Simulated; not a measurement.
# Twisted silicene bilayer, 13.17° (76 atoms): cheaper and dearer calculations compared

Aim: see how far forces and energy of twisted silicene bilayer, 13.17° (76 atoms) move when the settings change, and what each change costs. A setting counts as converged where the r.m.s. difference of forces stays under 1 % of the r.m.s. force.

Main program and level: unnamed code; Kohn-Sham DFT, PBE+D4, PAW (set soft_2), plane waves.

## Step 1: Set-up

The cell holds 76 atoms: 76 Si. Cell: a = 16.825 Å, b = 16.825 Å, c = 16.170 Å, α = 90.0°, β = 90.0°, γ = 120.0°. It derives from Si (silicene). Silicene (a = 3.86 Å) under silicene (a = 3.86 Å), bilayer, commensurate cell of 19 unit cells a layer, twist 13.17 deg; facing planes 3.29 Å apart; 12 Å of vacuum; layers as built, displaced by a Gaussian of 0.01 Å. Regions: layer 1, 38 atoms (38 Si); layer 2, 38 atoms (38 Si). Vacuum lies along c.

What the set-up can't give: Beside vacuum, support functions can miss their usual error bounds without a warning.

## Step 2: Plane-wave single point

This run is the reference for what follows, at a cutoff of 420 eV.

input.yaml reads:

```yaml
crystal:
  lattice:
    - [16.8253, 0.0, 0.0]
    - [-8.41265, 14.57114, 0.0]
    - [0.0, 0.0, 16.17]
  atoms:
    - { symbol: Si, position: [0.17604, 0.77213, 0.39789] }
    - { symbol: Si, position: [0.19366, 0.64897, 0.37144] }
    - { symbol: Si, position: [0.28153, 0.03653, 0.3994] }
    - { symbol: Si, position: [0.29856, 0.91302, 0.37024] }
    - { symbol: Si, position: [0.12231, 0.14041, 0.39853] }
    - { symbol: Si, position: [0.14083, 0.01762, 0.37143] }
    - { symbol: Si, position: [0.22905, 0.40457, 0.39871] }
    - { symbol: Si, position: [0.24547, 0.28041, 0.37104] }
    - { symbol: Si, position: [0.33351, 0.66728, 0.39818] }
    - { symbol: Si, position: [0.351, 0.54336, 0.37121] }
    - { symbol: Si, position: [0.43791, 0.92973, 0.39861] }
    - { symbol: Si, position: [0.45715, 0.80793, 0.37099] }
    - { symbol: Si, position: [0.38671, 0.29938, 0.39878] }
    - { symbol: Si, position: [0.40369, 0.17513, 0.37217] }
    - { symbol: Si, position: [0.49099, 0.56138, 0.39813] }
    - { symbol: Si, position: [0.50939, 0.43916, 0.37151] }
    - { symbol: Si, position: [0.5976, 0.82508, 0.39839] }
    - { symbol: Si, position: [0.61427, 0.70074, 0.37186] }
    - { symbol: Si, position: [0.7026, 0.08723, 0.39801] }
    - { symbol: Si, position: [0.71856, 0.96544, 0.37176] }
    - { symbol: Si, position: [0.54286, 0.19134, 0.39707] }
    - { symbol: Si, position: [0.56117, 0.06894, 0.3701] }
    - { symbol: Si, position: [0.64969, 0.45646, 0.39845] }
    - { symbol: Si, position: [0.66687, 0.33275, 0.3699] }
    - { symbol: Si, position: [0.75441, 0.71811, 0.39828] }
    - { symbol: Si, position: [0.77229, 0.59704, 0.37069] }
    - { symbol: Si, position: [0.85909, 0.98246, 0.39818] }
    - { symbol: Si, position: [0.87664, 0.85966, 0.3703] }
    - { symbol: Si, position: [0.80526, 0.35067, 0.39826] }
    - { symbol: Si, position: [0.82488, 0.22734, 0.37144] }
    - { symbol: Si, position: [0.91181, 0.61385, 0.39719] }
    - { symbol: Si, position: [0.92874, 0.49026, 0.36954] }
    - { symbol: Si, position: [0.01752, 0.87785, 0.39799] }
    - { symbol: Si, position: [0.03448, 0.75343, 0.37094] }
    - { symbol: Si, position: [0.96375, 0.24507, 0.3981] }
    - { symbol: Si, position: [0.98273, 0.12266, 0.3712] }
    - { symbol: Si, position: [0.06982, 0.50984, 0.39853] }
    - { symbol: Si, position: [0.08747, 0.38628, 0.37105] }
    - { symbol: Si, position: [0.24602, 0.96461, 0.62879] }
    - { symbol: Si, position: [0.22812, 0.8249, 0.60224] }
    - { symbol: Si, position: [0.19252, 0.54419, 0.62951] }
    - { symbol: Si, position: [0.1751, 0.40347, 0.6012] }
    - { symbol: Si, position: [0.35058, 0.80766, 0.62794] }
    - { symbol: Si, position: [0.33265, 0.66658, 0.60223] }
    - { symbol: Si, position: [0.51004, 0.07055, 0.62914] }
    - { symbol: Si, position: [0.4915, 0.92897, 0.60243] }
    - { symbol: Si, position: [0.14045, 0.12258, 0.6289] }
    - { symbol: Si, position: [0.12222, 0.98178, 0.60108] }
    - { symbol: Si, position: [0.29834, 0.38593, 0.62932] }
    - { symbol: Si, position: [0.28011, 0.24562, 0.60087] }
    - { symbol: Si, position: [0.45664, 0.64853, 0.62893] }
    - { symbol: Si, position: [0.4378, 0.50805, 0.60216] }
    - { symbol: Si, position: [0.61393, 0.91216, 0.62832] }
    - { symbol: Si, position: [0.59608, 0.77145, 0.6024] }
    - { symbol: Si, position: [0.40446, 0.22897, 0.62857] }
    - { symbol: Si, position: [0.38688, 0.08735, 0.60287] }
    - { symbol: Si, position: [0.56065, 0.49092, 0.62882] }
    - { symbol: Si, position: [0.54315, 0.35151, 0.60202] }
    - { symbol: Si, position: [0.71848, 0.75408, 0.62976] }
    - { symbol: Si, position: [0.70261, 0.61444, 0.60236] }
    - { symbol: Si, position: [0.87763, 0.01672, 0.62858] }
    - { symbol: Si, position: [0.85954, 0.87653, 0.60211] }
    - { symbol: Si, position: [0.66709, 0.33381, 0.62852] }
    - { symbol: Si, position: [0.6478, 0.19234, 0.60144] }
    - { symbol: Si, position: [0.82585, 0.59691, 0.62879] }
    - { symbol: Si, position: [0.80707, 0.45627, 0.60224] }
    - { symbol: Si, position: [0.98268, 0.85948, 0.62915] }
    - { symbol: Si, position: [0.9648, 0.71966, 0.60117] }
    - { symbol: Si, position: [0.77331, 0.17627, 0.62964] }
    - { symbol: Si, position: [0.75439, 0.03523, 0.60088] }
    - { symbol: Si, position: [0.93008, 0.43827, 0.62883] }
    - { symbol: Si, position: [0.91243, 0.29743, 0.60232] }
    - { symbol: Si, position: [0.08806, 0.70247, 0.62851] }
    - { symbol: Si, position: [0.06886, 0.56061, 0.6026] }
    - { symbol: Si, position: [0.03515, 0.2801, 0.62899] }
    - { symbol: Si, position: [0.0182, 0.14081, 0.60215] }
kpoints:
  mp_grid: { grid: [3, 3, 1] }
hamiltonian:
  xc: pbe
  dispersion: d4
scf:
  occupations: { method: fermi_dirac, width: 0.025 }
output:
  forces: true
  populations: intrinsic
  dos:
    method: { smearing: { sigma: 0.08 } }
    de: 0.1
    projected:
      site_lists:
        Si: [Si]
        layer_1: [0, 1, 2, 3, 4, 5, 6, 7, 8, 9, 10, 11, 12, 13, 14, 15, 16, 17, 18, 19, 20, 21, 22, 23, 24, 25, 26, 27, 28, 29, 30, 31, 32, 33, 34, 35, 36, 37]
        layer_2: [38, 39, 40, 41, 42, 43, 44, 45, 46, 47, 48, 49, 50, 51, 52, 53, 54, 55, 56, 57, 58, 59, 60, 61, 62, 63, 64, 65, 66, 67, 68, 69, 70, 71, 72, 73, 74, 75]
  eigenvalues: true
  write_density: true
  write_potential: true
  volumetric_format: npy
  elf: true
```

The run is started by

```sh
> dft run input.yaml --threads 4 --pin off --max-ram 8192MiB --backend cpu --events-out ev --progress --plain --runs-dir out
```

Numbers of over 12 decimals in the logs are rounded to 6 here.

The log of the run:

```text
Engine: dft, aarch64-unknown-linux-gnu
Pseudopotentials: kind: paw
Pseudopotential: Si, paw, valence charge 4, recommended cutoff 420 eV (normal), Si.paw
Functional definition: PBE
  parameter kappa = 0.804
  parameter beta = 0.066725
  exchange = pbe_x(kappa = kappa, mu = beta*pi^2/3)
  correlation = pbe_c(beta = beta)
Crystal: 76 atoms, lattice volume = 3964.299 Å³
Basis set: ecut = 420 eV, 77455 PW (Γ), exchange–correlation on 240×240×240 points (8 copies of the dense FFT grid, shifted against one another)
Bands: 228, of which v1, the nominal top of the filled ones, is band 152 counted from 1 (151 counted from 0)
Symmetry: 1 space group operations
Space group: P1 (ITA 1), of the structure as read, at distance tolerance 1.6e-4 Å
k-points: 5 of 9 (time reversal used)
Non-local potential: Si, projectors of the file, l = 0: 2, l = 1: 2, l = 2: 2
PAW form: soft (Blöchl's): semilocal exchange-correlation on the pseudo side does not see the compensation charge
PAW one-centre angular grid: Si, 110 points (default); XC on 64 Gauss nodes
Initial density: superposition of atomic densities (neutral atoms: chi_scale 0, normalization atom), corrected by the library's trained network
Initial wavefunctions: pseudopotential atomic-orbital guess
Functional: x = pbe(κ = 0.804, μ = 0.219515), c = pbe(β = 0.066725)
SCF iter   1: F=—  HF=-48296.614169 eV  |F-HF|=—  |Δ(HF+E_count)|=         —  Δρ=1.83e-3  dr2=3.94e-1  ethr=1.77e-3  ⟨swp⟩=7.2  Hψ=5983  notcnv=0  defer=241
preconditioner: auto → LDOS  [insulator: Δε(μ)=0.183 eV  Ē_g=7.063 eV  σ=0.025 eV  W_gap=0.51  n_scr=404 (ndim 8)  ℏωp=10.3 eV  f_vac=0.473  D(μ)=32.28/eV (n_scr^D=132)  ε∞_Penn≈3.1  β→1.0]
SCF iter   2: F=—  HF=-48296.633800 eV  |F-HF|=—  |Δ(HF+E_count)|=   1.96e-2  Δρ=8.87e-4  dr2=1.65e-1  ethr=1.30e-4  ⟨swp⟩=3.0  Hψ=2371  notcnv=0  defer=314
SCF iter   3: F=—  HF=-48296.617077 eV  |F-HF|=—  |Δ(HF+E_count)|=   1.67e-2  Δρ=3.07e-4  dr2=1.71e-2  ethr=5.44e-5  ⟨swp⟩=3.2  Hψ=1458  notcnv=0  defer=314
SCF iter   4: F=—  HF=-48296.616303 eV  |F-HF|=—  |Δ(HF+E_count)|=   7.73e-4  Δρ=1.38e-4  dr2=5.50e-3  ethr=5.62e-6  ⟨swp⟩=2.0  Hψ=1397  notcnv=0  defer=314
SCF iter   5: F=—  HF=-48296.615846 eV  |F-HF|=—  |Δ(HF+E_count)|=   4.58e-4  Δρ=6.91e-5  dr2=1.65e-3  ethr=1.81e-6  ⟨swp⟩=2.2  Hψ=1200  notcnv=0  defer=314
SCF iter   6: F=—  HF=-48296.615684 eV  |F-HF|=—  |Δ(HF+E_count)|=   1.62e-4  Δρ=3.21e-5  dr2=1.98e-4  ethr=5.42e-7  ⟨swp⟩=2.0  Hψ=1590  notcnv=0  defer=314
SCF iter   7: F=—  HF=-48296.615672 eV  |F-HF|=—  |Δ(HF+E_count)|=   1.18e-5  Δρ=1.49e-5  dr2=3.55e-5  ethr=6.51e-8  ⟨swp⟩=2.8  Hψ=1355  notcnv=0  defer=314
SCF iter   8: F=—  HF=-48296.614836 eV  |F-HF|=—  |Δ(HF+E_count)|=   8.36e-4  Δρ=6.05e-6  dr2=4.81e-6  ethr=1.17e-8  ⟨swp⟩=2.0  Hψ=1693  notcnv=0  defer=314
SCF iter   9: F=—  HF=-48296.614837 eV  |F-HF|=—  |Δ(HF+E_count)|=   1.08e-6  Δρ=2.62e-6  dr2=8.65e-7  ethr=1.58e-9  ⟨swp⟩=2.0  Hψ=1369  notcnv=0  defer=314
SCF iter  10: F=—  HF=-48296.614837 eV  |F-HF|=—  |Δ(HF+E_count)|=   3.99e-8  Δρ=1.12e-6  dr2=1.34e-7  ethr=2.84e-10  ⟨swp⟩=2.0  Hψ=1397  notcnv=0  defer=314
SCF iter  11: F=-48296.614837 eV  HF=-48296.614837 eV  |F-HF|=3.14e-9  |Δ(HF+E_count)|=   6.65e-9  Δρ=4.49e-7  dr2=2.00e-8  ethr=3.29e-11  ⟨swp⟩=26.0  Hψ=11982  notcnv=0
SCF 1 converged in 11 iterations: F = -48296.614837 eV  dr2 = 2.00e-8
  greatest PAW one-centre occupation: 0.651 electrons in one spin orbital (limit 2), on the Si atom at site 25 (counted from 0), in its partial waves of l = 0
WARN: The output density's exchange-correlation potential varies sharply where the density is thin. Do not read a vacuum level from v_tot or v_xc, or from such a field of the output density. On a cell that repeats whose density bears no net charge and no dipole along the vacuum's axis use v_es (v_loc + v_h of the components); [...]
SCF converged after 11 iterations
the last check of whether an eigenvalue changes by more than its tolerance under the output density was not made (no_room)
Free energy (F): -48296.614837 eV
Harris-Foulkes:  -48296.614837 eV  (|F-HF|=3.14e-9)
Internal energy: -48296.555968 eV  (E = F + TS)
E sigma→0 (E₀):  -48296.585403 eV
Entropy (-TS):   -0.058869 eV (-0.775 meV/atom)
Fermi energy:    -0.410250 eV
--- Per-component energies (eV) ---
  E_band       = -1637.168756
  E_kinetic    = 2967.119926
  E_local      = -33711.162207  (includes V_loc(G=0)·N_el)
  E_nonlocal   = 1987.915962
  E_hartree    = 15382.693842
  E_xc         = -4132.875265
  E_vxc        = -3466.430685  (∫ρ·V_xc dr)
  E_paw        = -38963.442183  (= ΣΔE_a)
  E_vpaw       = -180.003179  (= ΣTr[D̂ρ^β])
  E_aug_tail   = 0.000482  (compensation charges beyond the density's cutoff)
  E_ewald      = 8195.868313
  E_disp       = -22.674838  (pairwise vdW)
  E_smearing   = -0.058869  (= −TS)
  E_closure    = -0.000000  (closes the sum)
  Σ components = -48296.614837   (vs F -48296.614837, Δ=0.00e0)
--- Forces (eV/Å), atoms counted from 1 ---
  atom   1  Si     0.04935473     0.02301524     0.46090275
  atom   2  Si    -0.25393932     0.15965330    -0.13484210
  atom   3  Si     0.02480641    -0.31351397     0.33478036
  atom   4  Si    -0.09365665     0.12763192    -0.05967371
  atom   5  Si     0.12214002     0.11602666     0.37275943
  atom   6  Si     0.02891631     0.09247895    -0.03000504
  atom   7  Si    -0.27376220    -0.22814036     0.49670958
  atom   8  Si    -0.01415707    -0.00231914    -0.04193383
  atom   9  Si     0.29838154    -0.06529253     0.63419609
  atom  10  Si    -0.14447080     0.22494144    -0.11709755
  atom  11  Si     0.15457834    -0.09960157     0.47664010
  atom  12  Si     0.05206050    -0.06899180    -0.06058916
  atom  13  Si    -0.07325392    -0.12194264     0.30608527
  atom  14  Si    -0.06998019     0.29042063    -0.10307424
[...]
atom  75  Si     0.02812582     0.01425127     0.11985353
  atom  76  Si     0.03480551    -0.06478888    -0.38308101
  max |Σ_I F_I| component: 3.24e-6 eV/Å
--- Band table (eV; the first three rows and the last of 5) ---
  k-point 0: bands = ["-11.7197", "-11.3770", "-11.1220", "-11.1180", [... 212 levels ...], "2.9583", "2.9674", "3.0214", "3.0335", "3.0501", "3.0548", "3.0624", "3.0810", "3.0863", "3.1753", "3.1765", "3.1896"]
[...]
--- intrinsic populations: 76 sites ---
  site symbol       q [e]
     0     Si      3.9929
     1     Si      4.0028
     2     Si      4.0075
[...]
75     Si      3.9936
  spilling = 0.000000 (of n_electrons = 304.000000)
```

The job ended after 6.8 min (4 threads of Arm Neoverse V1, shared host; peak memory 6.4 GiB; 26 min of CPU time).

The column dr2 measures how far the density is from self-consistency, as an energy; F and HF (Harris–Foulkes) agree once it is small.

The program notes that it cut back its work space to fit the memory limit and the exchange-correlation potential is rough where the density is thin.

Numbers from this run:

```
free energy                                   : -48296.6148 eV
free energy per atom                          : -635.4818 eV/atom
SCF cycles                                    : 11
r.m.s. force component                        : 0.2354 eV/Å
longest force                                 : 0.7039 eV/Å
Fermi energy                                  : -0.4103 eV
levels partly filled by over 2 per cent       : 8
potential in mid-vacuum, over the Fermi level : 4.697 eV
potential 4.5 Å over the upper face           : 4.697 eV
potential 4.5 Å under the lower face          : 4.697 eV
```

The r.m.s. force component of 0.24 eV/Å sets the scale for the differences below.

## Step 3: Support functions high

With localised support functions most steps grow linearly with size, though the diagonalisation grows faster unless the density matrix is cut; this run measures error and cost at this size.

This step: Kohn-Sham DFT, PBE+D4, PAW (set soft_2), localised support functions (high).

input.yaml, the sections that differ from step 2:

```yaml
scf:
  occupations: { method: fermi_dirac, width: 0.025 }
  eigensolver: { kind: { support_functions: { accuracy: high } } }
  mixing: { beta: 0.4 }
  max_iter: 150
output:
  forces: true
  eigenvalues: true
# crystal, kpoints, hamiltonian: as in step 2
```

The log of the run:

```text
Warning: scf.eigensolver.kind.support_functions: disabling space-group detection — the functions' gradient is summed over unrotated k-points, so no spatial operation reduces the k-mesh or symmetrises the density; time reversal is kept, so that k and −k are solved as one point where they differ and the mesh holds both, and exact exchange and, on two spinor components, a DFT+U term hold to it where the run has them: [...]
settings of this run that can trade accuracy for cost: scf.eigensolver.kind.support_functions [...]
Engine: dft, aarch64-unknown-linux-gnu
Pseudopotentials: kind: paw
Pseudopotential: Si, paw, valence charge 4, recommended cutoff 420 eV (normal), Si.paw
Functional definition: PBE
  parameter kappa = 0.804
  parameter beta = 0.066725
  exchange = pbe_x(kappa = kappa, mu = beta*pi^2/3)
  correlation = pbe_c(beta = beta)
Error: memory limit exceeded: the `scf loop` phase needs 8.41 GiB against the run's memory maximum of 8.00 GiB; largest carriers: support functions 6.41 GiB, density mixer 0.68 GiB, unmodelled-tail allowance 0.36 GiB, ion tables 0.31 GiB, iteration grids 0.19 GiB; this run sums exchange and correlation above basis.xc_grid: [...]
with nothing else changed it takes a maximum of at least 8.41 GiB, with nothing to spare, and 9.25 GiB leaves up to a tenth: --max-ram 9.25GiB where that set the maximum, else more of the term that did, and with no share typed, where 9.25 GiB is over 0.88 of the host's memory or its container's limit, [...]
```

It took 1.3 s on 4 threads; peak memory 0.6 GiB.

The run ended with an error.

The program's message: “Error: memory limit exceeded: the `scf loop` phase needs 8.41 GiB against the run's memory maximum of 8.00 GiB; largest carriers: support functions 6.41 GiB, density mixer 0.68 GiB, unmodelled-tail al …”

The refusal is over memory: the job needs 8.41 GiB where 8.00 GiB were allowed.

## Step 4: Support functions high

After the refusal for memory the run is tried again with basis.xc_grid typed, in the hope of saving memory. Against the reference, the basis becomes support functions and the exchange-correlation grid changes.

input.yaml: that of step 3 with these lines changed.

```diff
@@ -20 +20,3 @@
   eigenvalues: true
+basis:
+  xc_grid: 1
```

The log of the run:

```text
Warning: scf.eigensolver.kind.support_functions: disabling space-group detection — the functions' gradient is summed over unrotated k-points, so no spatial operation reduces the k-mesh or symmetrises the density; time reversal is kept, so that k and −k are solved as one point where they differ and the mesh holds both, and exact exchange and, on two spinor components, a DFT+U term hold to it where the run has them: [...]
Warning: support functions under the default level of basis.xc_grid: at basis.xc_grid: 1 exchange and correlation are summed on fewer points, where forces can miss the bounds of the functions' level; take no difference of energies between a run at 1 and one at another level, and run at basis.xc_grid: [...]
settings of this run that can trade accuracy for cost: scf.eigensolver.kind.support_functions [...]
Engine: dft, aarch64-unknown-linux-gnu
Pseudopotentials: kind: paw
Pseudopotential: Si, paw, valence charge 4, recommended cutoff 420 eV (normal), Si.paw
[... 5 lines on functional and potentials left out ...]
Error: memory limit exceeded: the `scf loop` phase needs 8.35 GiB against the run's memory maximum of 8.00 GiB; largest carriers: support functions 6.41 GiB, density mixer 0.68 GiB, iteration grids 0.44 GiB, unmodelled-tail allowance 0.36 GiB, support function tables 0.15 GiB; [...]
with nothing else changed it takes a maximum of at least 8.36 GiB, with nothing to spare, and 9.19 GiB leaves up to a tenth: --max-ram 9.19GiB where that set the maximum, else more of the term that did, and with no share typed, where 9.19 GiB is over 0.88 of the host's memory or its container's limit, [...]
```

Wall time 1.2 s (4 threads); peak memory 0.62 GiB.

The run ended with an error.

The program's message: “Error: memory limit exceeded: the `scf loop` phase needs 8.35 GiB against the run's memory maximum of 8.00 GiB; largest carriers: support functions 6.41 GiB, density mixer 0.68 GiB, iteration grids 0. …”

The refusal is over memory: the job needs 8.35 GiB where 8.00 GiB were allowed.

(Part 1 of 2 ends here.)

[Logs are printed without paths, hosts, clocks, repeated set-up lines and the standing remarks that a program may print on its own settings, such as how far it seeks lower states.]

[Hosts, paths, dates, database ids (printed as entryN), source tags and the programs' standing remarks are cut or masked in the printed files.]
